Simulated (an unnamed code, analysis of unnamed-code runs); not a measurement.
# Migration in Be3N2 (P6_3/mmc): V_Be hop (2.3 Å), charge 0, part 3 of 6

How high is the barrier when Be changes place in Be3N2 (P6_3/mmc)? The case: V_Be hop (2.3 Å), charge 0, in a cell of 120 host atoms with 1 Be taken out.

unnamed code; plane-wave PAW DFT, PBEsol; nudged elastic band between two relaxed defect structures.

So far: Set-up; Relaxation of the start point, charge 0; Relaxation of the end point, charge 0.

### 4. Nudged elastic band, charge 0

5 movable images are laid between the ends on a pair-potential path, which keeps atoms from colliding in the first guess. Each image feels the true force across the path and a spring force along it. The highest image is set to climb to the top of the path.

This step: plane-wave PAW DFT, PBEsol; nudged elastic band between two relaxed defect structures.

q0.neb/input.yaml reads:

```yaml
crystal:
  lattice:
    - [8.51188336, 4.91433815, 0.0]
    - [-8.51188336, 4.91433815, 0.0]
    - [0.0, 0.0, 9.71005664]
  atoms:
    - { symbol: Be, position: [0.00580009, 0.33632911, 0.07693106] }
    - { symbol: Be, position: [0.17022659, 0.1728633, 0.07697051] }
    - { symbol: Be, position: [0.33666417, -0.00254322, 0.0774386] }
    - { symbol: Be, position: [0.00316875, 0.17029698, 0.57743559] }
    - { symbol: Be, position: [0.16798247, 0.00052194, 0.57982741] }
    - { symbol: Be, position: [0.32857712, 0.32796305, 0.57409602] }
    - { symbol: Be, position: [-0.00111538, 0.16530067, 0.92198662] }
    - { symbol: Be, position: [0.16657556, -0.00028776, 0.92421077] }
    - { symbol: Be, position: [0.34230296, 0.34315424, 0.91806019] }
    - { symbol: Be, position: [-0.0052083, 0.33277261, 0.42041782] }
    - { symbol: Be, position: [0.16538157, 0.16126508, 0.42042877] }
    - { symbol: Be, position: [0.32884046, -0.00089785, 0.42090148] }
    - { symbol: Be, position: [0.00175992, 0.00197479, 0.24353474] }
    - { symbol: Be, position: [0.16940678, 0.33612678, 0.27335715] }
    - { symbol: Be, position: [0.33409628, 0.16643506, 0.24849449] }
    - { symbol: Be, position: [-0.00114419, -0.00068074, 0.74685811] }
    - { symbol: Be, position: [0.16647293, 0.33322055, 0.76025013] }
    - { symbol: Be, position: [0.33255764, 0.16699862, 0.75213744] }
    - { symbol: "N", position: [-7.971e-05, 0.0007397, 0.00123409] }
    - { symbol: "N", position: [0.16914246, 0.33588755, -0.00695077] }
    - { symbol: "N", position: [0.33473713, 0.16771471, -0.00103094] }
    - { symbol: "N", position: [0.00374034, 0.00192211, 0.50173743] }
    - { symbol: "N", position: [0.16505779, 0.33179275, 0.4921783] }
    - { symbol: "N", position: [0.33200912, 0.16338805, 0.49955173] }
    - { symbol: "N", position: [0.00125629, 0.3347522, 0.24892048] }
    - { symbol: "N", position: [0.16799625, 0.16798401, 0.24892308] }
    - { symbol: "N", position: [0.33350365, -0.00123901, 0.24934973] }
    - { symbol: "N", position: [0.0005688, 0.16732623, 0.74970649] }
    - { symbol: "N", position: [0.16741764, -0.00053381, 0.75181293] }
    - { symbol: "N", position: [0.33459387, 0.33550231, 0.74617209] }
    - { symbol: Be, position: [-0.00636774, 0.82973665, 0.07762682] }
    - { symbol: Be, position: [0.16606181, 0.66623967, 0.07982661] }
    - { symbol: Be, position: [0.33081418, 0.49793301, 0.08295689] }
    - { symbol: Be, position: [-0.00289596, 0.66663344, 0.57735123] }
    - { symbol: Be, position: [0.16179231, 0.49543529, 0.574007] }
    - { symbol: Be, position: [0.33489016, 0.83687702, 0.57475012] }
    - { symbol: Be, position: [0.00218028, 0.66709102, 0.92205069] }
    - { symbol: Be, position: [0.1757849, 0.50894734, 0.91802698] }
    - { symbol: Be, position: [0.33407468, 0.82544389, 0.91948458] }
    - { symbol: Be, position: [0.0042432, 0.83814029, 0.4210856] }
    - { symbol: Be, position: [0.16520885, 0.66658011, 0.42309582] }
    - { symbol: Be, position: [0.34778929, 0.51430566, 0.43250734] }
[... 6 lines left out ...]
    - { symbol: "N", position: [0.00096493, 0.5014831, -2.777e-05] }
    - { symbol: "N", position: [0.16671751, 0.83255038, 0.00066062] }
    - { symbol: "N", position: [0.33324789, 0.66703181, 0.00808696] }
    - { symbol: "N", position: [-0.00335758, 0.49873776, 0.50044493] }
    - { symbol: "N", position: [0.16541695, 0.83468165, 0.50178235] }
    - { symbol: "N", position: [0.32352546, 0.66624541, 0.50612508] }
    - { symbol: "N", position: [-0.00133936, 0.83337296, 0.24955883] }
    - { symbol: "N", position: [0.16509765, 0.666815, 0.25116872] }
    - { symbol: "N", position: [0.33460409, 0.50133241, 0.25610161] }
    - { symbol: "N", position: [-0.00049451, 0.66664111, 0.74967988] }
    - { symbol: "N", position: [0.16861905, 0.50126021, 0.74613578] }
    - { symbol: "N", position: [0.3357738, 0.83119553, 0.74721191] }
[... 18 lines left out ...]
    - { symbol: "N", position: [0.50043706, -0.0016488, -0.00601589] }
    - { symbol: "N", position: [0.66580419, 0.3334323, 0.00071597] }
    - { symbol: "N", position: [0.83398939, 0.16665847, 0.00032528] }
    - { symbol: "N", position: [0.5002564, 0.00153532, 0.49312313] }
    - { symbol: "N", position: [0.66794022, 0.33215589, 0.50181496] }
    - { symbol: "N", position: [0.83519574, 0.17049132, 0.50090949] }
[... 35 lines left out ...]
basis:
  ecutwfc: 420
  xc_grid: 2
hamiltonian:
  xc: pbesol
kpoints:
  mp_grid: { grid: [1, 1, 1], shift: [0.25, 0.25, 0.25] }
scf:
  occupations: { method: fermi_dirac, width: 0.01 }
  max_iter: 150
output:
  forces: true
neb:
  images: 5
  f_tol: 0.04
  climbing: true
  initial_path: idpp
  max_iterations: 45
  order_check: false
  final_atoms:
[... 99 lines left out ...]
    - { symbol: Be, position: [0.66489042, 0.6687127, 0.42215344] }
    - { symbol: Be, position: [0.82908086, 0.49687328, 0.42335344] }
    - { symbol: Be, position: [0.50006477, 0.50019973, 0.2510431] }
    - { symbol: Be, position: [0.6672328, 0.83370536, 0.23963223] }
    - { symbol: Be, position: [0.83360183, 0.66739246, 0.26163231] }
    - { symbol: Be, position: [0.49507227, 0.6570686, 0.58312613] }
    - { symbol: Be, position: [0.66880791, 0.83265715, 0.73655442] }
    - { symbol: Be, position: [0.83257689, 0.66892706, 0.76452908] }
[... 4 lines left out ...]
    - { symbol: "N", position: [0.66785482, 0.83377663, 0.50613076] }
    - { symbol: "N", position: [0.83333891, 0.66755497, 0.49654884] }
    - { symbol: "N", position: [0.5000571, 0.83253972, 0.25091259] }
    - { symbol: "N", position: [0.66721231, 0.66735349, 0.25095041] }
    - { symbol: "N", position: [0.83239789, 0.50015813, 0.25096542] }
    - { symbol: "N", position: [0.50071478, 0.67323007, 0.75100423] }
    - { symbol: "N", position: [0.67313246, 0.50089982, 0.75093784] }
    - { symbol: "N", position: [0.83552563, 0.83565123, 0.75093212] }
```

Command:

```sh
$ dft run input.yaml --threads 4 --pin off --max-ram 14131MiB --backend cpu --events-out ev --progress --plain --runs-dir out
```

Numbers of over 12 decimals in the logs are rounded to 6 here.

Output:

```text
[...]
Warning: neb: disabling space-group detection — the band's intermediate images generally break the endpoint symmetry, so the full k-mesh is solved, and no spatial operation symmetrises the density, except that a semilocal band can use its path's symmetry [...]
[...]
parallel-image band execution: 4 concurrent image workers
NEB image 0
Crystal: 119 atoms, lattice volume = 812.349 Å³
Basis set: ecut = 420 eV, 15933 PW (Γ), exchange–correlation on 144×144×144 points (8 copies of the dense FFT grid, shifted against one another)
Bands: 310, of which v1, the nominal top of the filled ones, is band 191 counted from 1 (190 counted from 0)
Symmetry: 1 space group operations
k-points: 1
[...]
SCF iter   1: F=—  HF=-24712.060981 eV  |F-HF|=—  |Δ(HF+E_count)|=         —  Δρ=1.83e-2  dr2=4.36e0  ethr=1.77e-3  ⟨swp⟩=8.0  Hψ=1758  notcnv=0  defer=85
[...]
SCF iter   8: F=-24711.422130 eV  HF=-24711.422130 eV  |F-HF|=8.43e-8  |Δ(HF+E_count)|=   1.21e-7  Δρ=2.24e-6  dr2=9.74e-8  ethr=2.62e-11  ⟨swp⟩=4.0  Hψ=758  notcnv=0
SCF 1 converged in 8 iterations: F = -24711.422130 eV  dr2 = 9.74e-8
[...]
NSCF: frozen V_eff on 1 k-points
NEB image 6
SCF iter   1: F=—  HF=-24710.574950 eV  |F-HF|=—  |Δ(HF+E_count)|=         —  Δρ=1.76e-2  dr2=3.87e0  ethr=1.77e-3  ⟨swp⟩=10.0  Hψ=1762  notcnv=0  defer=89
[...]
SCF iter  16: F=-24710.009504 eV  HF=-24710.009504 eV  |F-HF|=4.43e-8  |Δ(HF+E_count)|=   5.45e-9  Δρ=1.88e-6  dr2=4.89e-8  ethr=2.62e-11  ⟨swp⟩=3.0  Hψ=651  notcnv=0
SCF 2 converged in 16 iterations: F = -24710.009504 eV  dr2 = 4.89e-8
[...]
NEB end point (image 0): max|allowed force component| = 1.402e-2 eV/Å (the criterion of neb.relax_end_points is 1.000e-2)
NEB end point (image 6): max|allowed force component| = 9.170e-3 eV/Å (the criterion of neb.relax_end_points is 1.000e-2)
NEB image 1
SCF iter   1: F=—  HF=-24711.453840 eV  |F-HF|=—  |Δ(HF+E_count)|=         —  Δρ=1.73e-2  dr2=3.85e0  ethr=1.77e-3  ⟨swp⟩=7.0  Hψ=1755  notcnv=0  defer=85
[...]
SCF iter   9: F=-24710.882518 eV  HF=-24710.882518 eV  |F-HF|=5.77e-8  |Δ(HF+E_count)|=   6.50e-8  Δρ=1.92e-6  dr2=6.30e-8  ethr=2.62e-11  ⟨swp⟩=2.0  Hψ=704  notcnv=0
SCF 3 converged in 9 iterations: F = -24710.882518 eV  dr2 = 6.30e-8
NEB image 2
SCF iter   1: F=—  HF=-24710.579262 eV  |F-HF|=—  |Δ(HF+E_count)|=         —  Δρ=1.61e-2  dr2=3.66e0  ethr=1.77e-3  ⟨swp⟩=7.0  Hψ=1753  notcnv=0  defer=88
[...]
SCF iter  12: F=-24709.958747 eV  HF=-24709.958747 eV  |F-HF|=2.08e-8  |Δ(HF+E_count)|=   1.27e-8  Δρ=1.22e-6  dr2=2.29e-8  ethr=2.62e-11  ⟨swp⟩=2.0  Hψ=658  notcnv=0
SCF 4 converged in 12 iterations: F = -24709.958747 eV  dr2 = 2.29e-8
NEB image 3
SCF iter   1: F=—  HF=-24710.020401 eV  |F-HF|=—  |Δ(HF+E_count)|=         —  Δρ=1.95e-2  dr2=5.28e0  ethr=1.77e-3  ⟨swp⟩=8.0  Hψ=1757  notcnv=0  defer=89
[...]
SCF iter  15: F=-24709.290893 eV  HF=-24709.290893 eV  |F-HF|=3.17e-8  |Δ(HF+E_count)|=   1.11e-8  Δρ=1.49e-6  dr2=3.43e-8  ethr=2.62e-11  ⟨swp⟩=2.0  Hψ=656  notcnv=0
SCF 5 converged in 15 iterations: F = -24709.290893 eV  dr2 = 3.43e-8
NEB image 4
SCF iter   1: F=—  HF=-24710.016447 eV  |F-HF|=—  |Δ(HF+E_count)|=         —  Δρ=1.91e-2  dr2=4.88e0  ethr=1.77e-3  ⟨swp⟩=8.0  Hψ=1757  notcnv=0  defer=87
[...]
SCF iter  13: F=-24709.248597 eV  HF=-24709.248597 eV  |F-HF|=2.49e-8  |Δ(HF+E_count)|=   6.21e-8  Δρ=1.94e-6  dr2=3.59e-8  ethr=2.62e-11  ⟨swp⟩=2.0  Hψ=702  notcnv=0
SCF 6 converged in 13 iterations: F = -24709.248597 eV  dr2 = 3.59e-8
NEB image 5
SCF iter   1: F=—  HF=-24710.365262 eV  |F-HF|=—  |Δ(HF+E_count)|=         —  Δρ=1.91e-2  dr2=4.73e0  ethr=1.77e-3  ⟨swp⟩=10.0  Hψ=1762  notcnv=0  defer=89
[...]
SCF iter  16: F=-24709.690591 eV  HF=-24709.690591 eV  |F-HF|=3.79e-9  |Δ(HF+E_count)|=   3.87e-9  Δρ=6.04e-7  dr2=4.89e-9  ethr=2.62e-11  ⟨swp⟩=3.0  Hψ=659  notcnv=0
SCF 7 converged in 16 iterations: F = -24709.690591 eV  dr2 = 4.89e-9
NEB iter   1: max|band force component| = 1.723e0 eV/Å  barrier→ = 2.1735 eV  barrier← = 0.7609 eV  Δτ_max = 0.0587 Å  (89 SCF iters)
NEB image 1
[...]
SCF iter   7: F=-24711.057238 eV  HF=-24711.057238 eV  |F-HF|=5.17e-9  |Δ(HF+E_count)|=   3.47e-8  Δρ=9.18e-7  dr2=7.46e-9  ethr=2.62e-11  ⟨swp⟩=3.0  Hψ=694  notcnv=0
SCF 8 converged in 7 iterations: F = -24711.057238 eV  dr2 = 7.46e-9
NEB image 2
[...]
SCF iter  12: F=-24710.226764 eV  HF=-24710.226764 eV  |F-HF|=1.54e-8  |Δ(HF+E_count)|=   6.88e-9  Δρ=1.19e-6  dr2=1.81e-8  ethr=2.62e-11  ⟨swp⟩=3.0  Hψ=650  notcnv=0
SCF 9 converged in 12 iterations: F = -24710.226764 eV  dr2 = 1.81e-8
NEB image 3
[...]
SCF iter  13: F=-24709.541193 eV  HF=-24709.541193 eV  |F-HF|=1.70e-8  |Δ(HF+E_count)|=   3.99e-9  Δρ=1.27e-6  dr2=1.99e-8  ethr=2.62e-11  ⟨swp⟩=2.0  Hψ=706  notcnv=0
SCF 10 converged in 13 iterations: F = -24709.541193 eV  dr2 = 1.99e-8
NEB image 4
[...]
SCF iter  13: F=-24709.453105 eV  HF=-24709.453105 eV  |F-HF|=7.79e-8  |Δ(HF+E_count)|=   1.24e-8  Δρ=2.81e-6  dr2=8.83e-8  ethr=2.62e-11  ⟨swp⟩=2.0  Hψ=706  notcnv=0
SCF 11 converged in 13 iterations: F = -24709.453105 eV  dr2 = 8.83e-8
NEB image 5
[...]
SCF iter  14: F=-24709.794195 eV  HF=-24709.794195 eV  |F-HF|=2.22e-8  |Δ(HF+E_count)|=   6.38e-9  Δρ=1.86e-6  dr2=2.81e-8  ethr=2.62e-11  ⟨swp⟩=2.0  Hψ=610  notcnv=0
SCF 12 converged in 14 iterations: F = -24709.794195 eV  dr2 = 2.81e-8
NEB iter   2: max|band force component| = 1.129e0 eV/Å  barrier→ = 1.9690 eV  barrier← = 0.5564 eV  Δτ_max = 0.1553 Å  (59 SCF iters)
NEB image 1
[...]
SCF iter   7: F=-24711.255160 eV  HF=-24711.255160 eV  |F-HF|=1.06e-8  |Δ(HF+E_count)|=   1.53e-7  Δρ=1.60e-6  dr2=2.23e-8  ethr=2.62e-11  ⟨swp⟩=4.0  Hψ=862  notcnv=0
SCF 13 converged in 7 iterations: F = -24711.255160 eV  dr2 = 2.23e-8
NEB image 2
[...]
SCF iter  11: F=-24710.548167 eV  HF=-24710.548167 eV  |F-HF|=1.27e-9  |Δ(HF+E_count)|=   7.94e-9  Δρ=3.14e-7  dr2=1.46e-9  ethr=2.62e-11  ⟨swp⟩=3.0  Hψ=650  notcnv=0
SCF 14 converged in 11 iterations: F = -24710.548167 eV  dr2 = 1.46e-9
NEB image 3
[...]
SCF iter  11: F=-24709.718696 eV  HF=-24709.718696 eV  |F-HF|=4.56e-8  |Δ(HF+E_count)|=   3.11e-8  Δρ=1.95e-6  dr2=5.31e-8  ethr=2.62e-11  ⟨swp⟩=2.0  Hψ=851  notcnv=0
SCF 15 converged in 11 iterations: F = -24709.718696 eV  dr2 = 5.31e-8
NEB image 4
[...]
[... 4 atoms left out ...]
  atom 105  Be    -0.00118130    -0.00108051     0.00097719
  atom 106  Be     0.00031191     0.00019660     0.00214670
  [... 4 atoms left out ...]
  atom 111  N      0.00062772     0.00064235     0.00061264
  [... 5 atoms left out ...]
  atom 117  N      0.00195973     0.00064079    -0.00705474
  atom 118  N      0.00034897     0.00039424     0.00008605
  [... 1 atom left out ...]
  max |Σ_I F_I| component: 8.63e-5 eV/Å
--- Band table (eV) ---
[...]
this run last wrote the band of iteration 21 to <dir>; this run last wrote the band within `neb.f_tol` of iteration 20 to <dir>
--- NEB band (7 images, 21 band iterations, 920 SCF iterations) ---
  forward barrier  = 1.877198 eV
  backward barrier = 0.464572 eV
  lagrangian_above_aufbau_ev (what the smearing adds, to first order; not taken off the barriers): saddle image -0.014599 eV, end points -0.000000 and -0.019137 eV
  climbing image's point = of an order that was not read
  energies are F+E_penalty+E_count in eV, relative to image 0
  image     s (Å)  Δ vs image 0  max|band force component| (eV/Å)
      0    0.0000      0.000000                                 —
      1    0.4293      0.037376                          1.910e-2
      2    0.8586      0.469550                          3.983e-2
      3    1.2880      1.424160                          2.218e-2
  *   4    1.7170      1.877198                          1.423e-2
      5    2.1988      1.567889                          1.245e-2
      6    2.6804      1.412626                                 —
  climbing-image geometry (image 4):
  cell:  # Å, volume = 812.3486 Å³
    - [8.51188336, 4.91433815, 0.0]
    - [-8.51188336, 4.91433815, 0.0]
    - [0.0, 0.0, 9.71005664]
  atoms:
    - { symbol: Be, position: [-0.000399, 0.333045, 0.078068] }
    - { symbol: Be, position: [0.172188, 0.171411, 0.076769] }
    - { symbol: Be, position: [0.337610, 0.001781, 0.079313] }
    - { symbol: Be, position: [0.000225, 0.169070, 0.577788] }
    - { symbol: Be, position: [0.169040, 0.003806, 0.579281] }
    - { symbol: Be, position: [0.332100, 0.325514, 0.578777] }
    - { symbol: Be, position: [0.002929, 0.167951, 0.922766] }
    - { symbol: Be, position: [0.165771, -0.001788, 0.923908] }
    - { symbol: Be, position: [0.342133, 0.346143, 0.916038] }
    - { symbol: Be, position: [0.000435, 0.335450, 0.421399] }
    - { symbol: Be, position: [0.164919, 0.165529, 0.420928] }
    - { symbol: Be, position: [0.329452, -0.004408, 0.422419] }
    - { symbol: Be, position: [0.001249, 0.001323, 0.244939] }
    - { symbol: Be, position: [0.167145, 0.333852, 0.254134] }
    - { symbol: Be, position: [0.333889, 0.166084, 0.257828] }
    - { symbol: Be, position: [0.000866, 0.001741, 0.748341] }
    - { symbol: Be, position: [0.166617, 0.336370, 0.751086] }
    - { symbol: Be, position: [0.334779, 0.167716, 0.762526] }
    - { symbol: N, position: [0.000471, 0.001566, 0.001413] }
    - { symbol: N, position: [0.168014, 0.335580, -0.001408] }
    - { symbol: N, position: [0.334916, 0.167732, -0.004298] }
    - { symbol: N, position: [0.003514, 0.002001, 0.501739] }
    - { symbol: N, position: [0.166225, 0.332880, 0.498815] }
    - { symbol: N, position: [0.333144, 0.164541, 0.496551] }
    - { symbol: N, position: [0.000123, 0.334004, 0.249635] }
    - { symbol: N, position: [0.167940, 0.167468, 0.249048] }
    - { symbol: N, position: [0.333700, -0.000889, 0.250781] }
    - { symbol: N, position: [0.000611, 0.168765, 0.750322] }
    - { symbol: N, position: [0.167283, 0.001003, 0.751535] }
    - { symbol: N, position: [0.329133, 0.330079, 0.747193] }
    - { symbol: Be, position: [-0.004461, 0.831494, 0.078319] }
    - { symbol: Be, position: [0.167755, 0.666152, 0.080335] }
    - { symbol: Be, position: [0.331822, 0.500761, 0.080813] }
    - { symbol: Be, position: [-0.004646, 0.665488, 0.577908] }
    - { symbol: Be, position: [0.166813, 0.501682, 0.577082] }
    - { symbol: Be, position: [0.335929, 0.830398, 0.576708] }
    - { symbol: Be, position: [0.003371, 0.668289, 0.922954] }
    - { symbol: Be, position: [0.167239, 0.501655, 0.923058] }
    - { symbol: Be, position: [0.331649, 0.831772, 0.922653] }
    - { symbol: Be, position: [0.005294, 0.837575, 0.421402] }
    - { symbol: Be, position: [0.163464, 0.665934, 0.422569] }
    - { symbol: Be, position: [0.334182, 0.503205, 0.423662] }
    - { symbol: Be, position: [-0.000998, 0.500255, 0.245480] }
    - { symbol: Be, position: [0.166370, 0.833616, 0.240983] }
    - { symbol: Be, position: [0.332637, 0.666961, 0.256721] }
    - { symbol: Be, position: [-0.001721, 0.500561, 0.748798] }
    - { symbol: Be, position: [0.166125, 0.833738, 0.739831] }
    - { symbol: Be, position: [0.332418, 0.666091, 0.749428] }
    - { symbol: N, position: [-0.000438, 0.500944, 0.001668] }
    - { symbol: N, position: [0.166612, 0.833574, 0.004254] }
    - { symbol: N, position: [0.332215, 0.667091, 0.002920] }
    - { symbol: N, position: [-0.002335, 0.499077, 0.501911] }
    - { symbol: N, position: [0.165925, 0.833439, 0.505272] }
    - { symbol: N, position: [0.326904, 0.663179, 0.498972] }
    - { symbol: N, position: [-0.000248, 0.833718, 0.249959] }
    - { symbol: N, position: [0.165170, 0.666672, 0.251204] }
    - { symbol: N, position: [0.333171, 0.500181, 0.252050] }
    - { symbol: N, position: [-0.000569, 0.667444, 0.750521] }
    - { symbol: N, position: [0.165438, 0.501371, 0.750345] }
    - { symbol: N, position: [0.332934, 0.832967, 0.749952] }
    - { symbol: Be, position: [0.496667, 0.331396, 0.079595] }
    - { symbol: Be, position: [0.665152, 0.160953, 0.079449] }
    - { symbol: Be, position: [0.835048, 0.004036, 0.079993] }
    - { symbol: Be, position: [0.495669, 0.161246, 0.577900] }
[...]
- { symbol: N, position: [0.500100, -0.000951, -0.002546] }
    - { symbol: N, position: [0.665652, 0.333220, 0.004139] }
    - { symbol: N, position: [0.833439, 0.167041, -0.003647] }
    - { symbol: N, position: [0.499926, -0.000610, 0.496923] }
    - { symbol: N, position: [0.666861, 0.331831, 0.504970] }
    - { symbol: N, position: [0.834820, 0.169107, 0.497640] }
    - { symbol: N, position: [0.500050, 0.332562, 0.250870] }
    - { symbol: N, position: [0.666458, 0.165667, 0.250861] }
    - { symbol: N, position: [0.834921, 0.001463, 0.251077] }
    - { symbol: N, position: [0.499111, 0.164575, 0.750294] }
    - { symbol: N, position: [0.666542, 0.000603, 0.748926] }
    - { symbol: N, position: [0.832126, 0.334490, 0.751477] }
[...]
- { symbol: Be, position: [0.503535, 0.667083, 0.926910] }
    - { symbol: Be, position: [0.656890, 0.497143, 0.918163] }
    - { symbol: Be, position: [0.829476, 0.837881, 0.921971] }
    - { symbol: Be, position: [0.502947, 0.819745, 0.430549] }
    - { symbol: Be, position: [0.661653, 0.672102, 0.425072] }
    - { symbol: Be, position: [0.832277, 0.495653, 0.421254] }
    - { symbol: Be, position: [0.500341, 0.500068, 0.246874] }
    - { symbol: Be, position: [0.667787, 0.834656, 0.239335] }
    - { symbol: Be, position: [0.832760, 0.667118, 0.268614] }
    - { symbol: Be, position: [0.486754, 0.593439, 0.623654] }
    - { symbol: Be, position: [0.666074, 0.832445, 0.721333] }
    - { symbol: Be, position: [0.832589, 0.670693, 0.767044] }
    - { symbol: N, position: [0.500517, 0.500705, 0.005456] }
    - { symbol: N, position: [0.667709, 0.834956, 0.009426] }
    - { symbol: N, position: [0.832659, 0.668091, -0.006827] }
    - { symbol: N, position: [0.500299, 0.493332, 0.499011] }
    - { symbol: N, position: [0.675508, 0.839622, 0.507394] }
    - { symbol: N, position: [0.834010, 0.666878, 0.493488] }
    - { symbol: N, position: [0.500345, 0.831703, 0.255045] }
    - { symbol: N, position: [0.666708, 0.667398, 0.252703] }
    - { symbol: N, position: [0.832202, 0.499972, 0.249734] }
    - { symbol: N, position: [0.502502, 0.675744, 0.761668] }
    - { symbol: N, position: [0.674033, 0.501558, 0.748310] }
    - { symbol: N, position: [0.834475, 0.836548, 0.749571] }
[key lines of the parts left out:]
SCF converged after 9 iterations
Free energy (F): -24709.544932 eV
Fermi energy:    7.831478 eV
```

Run time: 35 min. Hardware: 4 threads of Arm Neoverse V2, shared host; peak memory 5.8 GiB.

In the SCF lines HF is the Harris–Foulkes energy and dr2 the Hartree energy of the density residual, in eV; the loop may stop once dr2 is under the threshold and the program's other checks hold. Hψ counts applications of the Hamiltonian.

The path, image by image:

```
image  path (Å)  energy (eV)    Be105: x, y, z (Å)
    0     0.000       0.0000  -0.103, 4.920, 6.864
    1     0.429       0.0374  -0.133, 4.935, 6.803
    2     0.859       0.4695  -0.369, 4.977, 6.566
    3     1.288       1.4242  -0.647, 5.116, 6.304
    4     1.717       1.8772  -0.908, 5.308, 6.056
    5     2.199       1.5679  -1.211, 5.514, 5.800
    6     2.680       1.4126  -1.379, 5.662, 5.662
```

This step gave:

```yaml
free_energy: -24709.5449 eV
smearing_term_ts: 0.02463 eV
barrier_forward: 1.877 eV
barrier_backward: 0.4646 eV
end_less_start: 1.413 eV
hop_length: 1.904 Å
```

[end of part 3 of 6]

[Logs are printed without paths, hosts, clocks, repeated set-up lines and the standing remarks that a program may print on its own settings, such as how far it seeks lower states.]

[Hosts, paths, dates, database ids (printed as entryN), source tags and the programs' standing remarks are cut or masked in the printed files.]
